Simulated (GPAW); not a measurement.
# Screening of a field by Al2SeTe monolayer, part 3 of 3

Wanted: the out-of-plane polarisability of Al2SeTe monolayer.

GPAW 26.7.0; GPAW, PAW setups; layer in a repeated cell with vacuum, relaxation of atoms and in-plane cell (the session's first sound run).

So far. Step 5 (Field on): The dipole is now -0.0661 e Å, against -0.013 in the run without a field.

### Step 8. In a field

Level of this step: GPAW, PAW setups; slab in vacuum (GPAW).

run.py reads:

```python
import json
import numpy as np
from ase import Atoms
from gpaw import GPAW, PW
from gpaw.external import ConstantElectricField

slab = Atoms(
    ['Te', 'Al', 'Al', 'Se'],
    positions=[
        [-0.00000, 2.28042, 8.00000],
        [0.00000, -0.00000, 9.35798],
        [-0.00000, -0.00000, 11.93686],
        [-0.00000, 2.28042, 13.02598]],
    cell=[[3.9498, -0.0, 0.0], [-1.9749, 3.42063, 0.0], [0.0, 0.0, 21.026]],
    pbc=[True, True, False])

slab.calc = GPAW(mode=PW(400), xc='PBE', kpts={'size': (9, 9, 1), 'gamma': True},
                 occupations={'name': 'fermi-dirac', 'width': 0.05}, nbands='200%',
                 convergence={'density': 1e-05}, maxiter=200,
                 poissonsolver={'dipolelayer': 'xy'},
                 external=ConstantElectricField(0.1, [0, 0, 1]),
                 symmetry={'tolerance': 1e-3}, txt='slab.txt')
result = {}
energy = slab.get_potential_energy()
fermi = slab.calc.get_fermi_level()
v = slab.calc.get_electrostatic_potential().mean((0, 1)) - fermi
n = slab.calc.get_pseudo_density().mean((0, 1))
L = slab.cell[2, 2]
z = np.arange(len(v)) * L / len(v)
low, high = slab.positions[:, 2].min(), slab.positions[:, 2].max()
below, above = np.interp([low - 5.8, high + 5.8], z, v)
slopes = [np.interp(x, z, np.gradient(v, z)) for x in (low - 5.8, high + 5.8)]
eps = np.array([[slab.calc.get_eigenvalues(k, s) for k in range(len(slab.calc.get_ibz_k_points()))]
                for s in range(slab.calc.get_number_of_spins())]) - fermi
top, bottom = eps[eps < 0].max(), eps[eps > 0].min()
dipole = slab.get_dipole_moment()[2]
print(f'energy {energy:.4f} eV, Fermi level {fermi:.4f} eV, dipole {dipole:.5f} e A')
print(f'potential 5.8 A off the faces, from the Fermi level: lower {below:.4f} eV, upper {above:.4f} eV')
print(f'slope of the potential there: lower {slopes[0]:.5f}, upper {slopes[1]:.5f} eV/A')
print(f'nearest levels on the mesh: {top:.4f} and {bottom:.4f} eV')
print('magnetic moment', round(slab.get_magnetic_moment(), 3))
result.update(energy=energy, fermi=fermi, dipole=dipole, below=below, above=above, slopes=slopes, edges=[top, bottom],
              z=z.tolist(), v=v.tolist(), n=n.tolist(), positions=slab.positions.tolist(),
              forces=slab.get_forces(apply_constraint=False).tolist(), moments=slab.get_magnetic_moments().tolist())
json.dump(result, open('result.json', 'w'))
```

Command:

```sh
$ OMP_NUM_THREADS=1 OPENBLAS_NUM_THREADS=1 python run.py
```

The program printed:

```text
energy -16.2123 eV, Fermi level -0.9864 eV, dipole 0.03963 e A
potential 5.8 A off the faces, from the Fermi level: lower 4.8561 eV, upper 4.3254 eV
slope of the potential there: lower -0.00000, upper -0.00002 eV/A
nearest levels on the mesh: -0.8530 and 0.8997 eV
magnetic moment 0.0
```

The job ended after 70 s (1 thread of Arm Neoverse V1, shared host; peak memory 0.3 GiB).

Table of electrostatic potential energy of an electron (without an applied field's), less the Fermi level, planar mean by z:

```
z (Å)  electrostatic potential energy of an electron (without an applied field's), less the Fermi level, planar mean (eV)
    0                                                                                                                4.59
    1                                                                                                                4.86
    2                                                                                                                4.86
    3                                                                                                                4.86
    4                                                                                                                4.86
    5                                                                                                                4.84
    6                                                                                                                4.65
    7                                                                                                                1.57
    8                                                                                                               -16.1
    9                                                                                                               -6.58
   10                                                                                                               -1.07
   11                                                                                                                1.12
   12                                                                                                               -8.56
   13                                                                                                               -15.3
   14                                                                                                                2.04
   15                                                                                                                4.21
   16                                                                                                                4.32
   17                                                                                                                4.33
   18                                                                                                                4.33
   19                                                                                                                4.33
   20                                                                                                                4.33
```

The dipole is now 0.0396 e Å, against -0.013 in the run without a field.

### Step 9. In a field

run.py, as its differences from that of step 8:

```diff
@@ -20,3 +20,3 @@
                  poissonsolver={'dipolelayer': 'xy'},
-                 external=ConstantElectricField(0.1, [0, 0, 1]),
+                 external=ConstantElectricField(0.2, [0, 0, 1]),
                  symmetry={'tolerance': 1e-3}, txt='slab.txt')
```

The program printed:

```text
energy -16.2189 eV, Fermi level -0.9997 eV, dipole 0.09251 e A
potential 5.8 A off the faces, from the Fermi level: lower 5.2288 eV, upper 3.9898 eV
slope of the potential there: lower -0.00001, upper -0.00003 eV/A
nearest levels on the mesh: -0.8704 and 0.9111 eV
magnetic moment 0.0
```

Run time: 76 s. Hardware: 1 thread; peak memory 0.3 GiB.

Electrostatic potential energy of an electron (without an applied field's), less the Fermi level, planar mean against z:

```
z (Å)  electrostatic potential energy of an electron (without an applied field's), less the Fermi level, planar mean (eV)
    0                                                                                                                4.61
    1                                                                                                                5.23
    2                                                                                                                5.23
    3                                                                                                                5.23
    4                                                                                                                5.23
    5                                                                                                                5.21
    6                                                                                                                5.01
    7                                                                                                                1.89
    8                                                                                                               -15.9
    9                                                                                                               -6.45
   10                                                                                                               -1.02
   11                                                                                                                1.08
   12                                                                                                               -8.68
   13                                                                                                               -15.5
   14                                                                                                                1.74
   15                                                                                                                3.88
   16                                                                                                                3.98
   17                                                                                                                3.99
   18                                                                                                                3.99
   19                                                                                                                3.99
   20                                                                                                                3.99
```

The dipole is now 0.0925 e Å, against -0.013 in the run without a field.

### Step 10. Field on

run.py, as its differences from that of step 9:

```diff
@@ -20,3 +20,3 @@
                  poissonsolver={'dipolelayer': 'xy'},
-                 external=ConstantElectricField(0.2, [0, 0, 1]),
+                 external=ConstantElectricField(0.3, [0, 0, 1]),
                  symmetry={'tolerance': 1e-3}, txt='slab.txt')
```

The program printed:

```text
energy -16.2308 eV, Fermi level -1.0132 eV, dipole 0.14547 e A
potential 5.8 A off the faces, from the Fermi level: lower 5.6029 eV, upper 3.6548 eV
slope of the potential there: lower -0.00003, upper -0.00003 eV/A
nearest levels on the mesh: -0.8886 and 0.9210 eV
magnetic moment 0.0
```

Elapsed: 74 s, on 1 thread; peak memory 0.3 GiB.

The dipole is now 0.145 e Å, against -0.013 in the run without a field.

### Step 11. The series

The members are put on one axis.

This step: induced dipole against applied field (GPAW 26.7.0).

Dipole along the normal against field:

```
field (V/Å)  dipole along the normal (e·Å)
     -0.200                         -0.119
     -0.100                        -0.0661
     -0.050                        -0.0397
      0.000                        -0.0135
      0.050                         0.0132
      0.100                         0.0396
      0.200                         0.0925
      0.300                          0.145
```

### Step 12. A changed run

One more run, with changed settings.

This step: GPAW, PAW setups; slab in vacuum (GPAW 26.7.0).

run.py, as its differences from that of step 10:

```diff
@@ -4,3 +4,2 @@
 from gpaw import GPAW, PW
-from gpaw.external import ConstantElectricField
 
@@ -17,6 +16,5 @@
 slab.calc = GPAW(mode=PW(400), xc='PBE', kpts={'size': (9, 9, 1), 'gamma': True},
-                 occupations={'name': 'fermi-dirac', 'width': 0.05}, nbands='200%',
-                 convergence={'density': 1e-05}, maxiter=200,
+                 occupations={'name': 'fermi-dirac', 'width': 2.0}, nbands='200%',
+                 convergence={'density': 1e-05}, maxiter=100,
                  poissonsolver={'dipolelayer': 'xy'},
-                 external=ConstantElectricField(0.3, [0, 0, 1]),
                  symmetry={'tolerance': 1e-3}, txt='slab.txt')
```

The program printed:

```text
energy -14.7455 eV, Fermi level -2.1123 eV, dipole -0.00028 e A
potential 5.8 A off the faces, from the Fermi level: lower 6.5559 eV, upper 6.5644 eV
slope of the potential there: lower -0.05510, upper 0.04350 eV/A
nearest levels on the mesh: -1.0375 and 1.0789 eV
magnetic moment 0.0
```

Run time: 85 s. Hardware: 1 thread; peak memory 0.22 GiB.

The run finished. A setting was moved off its sound value on purpose, so it serves as a test and not as the result.

The fault put into the input: a smearing of electronvolts (width = 2.0).

### Step 13. What came out

```
work function, upper and lower face (Fermi level placed in the gap by the smearing) : 4.659 and 4.482 eV
ionisation energy from the upper face (highest filled level on the mesh)            : 5.50 eV
electron affinity from the upper face (lowest empty Kohn-Sham level on the mesh)    : 3.77 eV
dipole along the normal                                                             : -0.0135 e Å
induced dipole per field                                                            : 0.529 e Å per V/Å
out-of-plane polarisability per area, α/(ε0 A)                                      : 7.08 Å
```

The field induces 0.529 e Å per V/Å, a polarisable thickness α/(ε0 A) of 7.08 Å beside 5.03 Å between the outermost nuclei. A perfect conductor would give the distance between its two image planes; a dielectric of thickness t gives t(1 - 1/ε). The two faces differ by 0.18 eV, the step that the slab's dipole makes (e p/(ε0 A) gives 0.18 eV), so the dipole layer is needed. The levels nearest the Fermi level on the mesh lie 1.72 eV apart, so the slab is gapped there: the smearing puts the Fermi level inside the gap, and from either face the ionisation energy is the work function plus 0.84 eV. Both are Kohn-Sham levels on the mesh, and semilocal gaps are too small, so the affinity tends to come out too large and the ionisation energy too small. The induced dipole is linear in the field over this range. With elements this heavy, spin-orbit coupling can move band edges by tenths of an eV. The relaxation of atoms and cell ran in a fully periodic cell without the dipole layer, so the atoms of this polar layer felt a small spurious field. The layer's cell and atoms come from the relaxation; spin-orbit coupling and temperature are left out.

[Logs are printed without paths, hosts, clocks, repeated set-up lines and the standing remarks that a program may print on its own settings, such as how far it seeks lower states.]

[Hosts, paths, dates, database ids (printed as entryN), source tags and the programs' standing remarks are cut or masked in the printed files.]
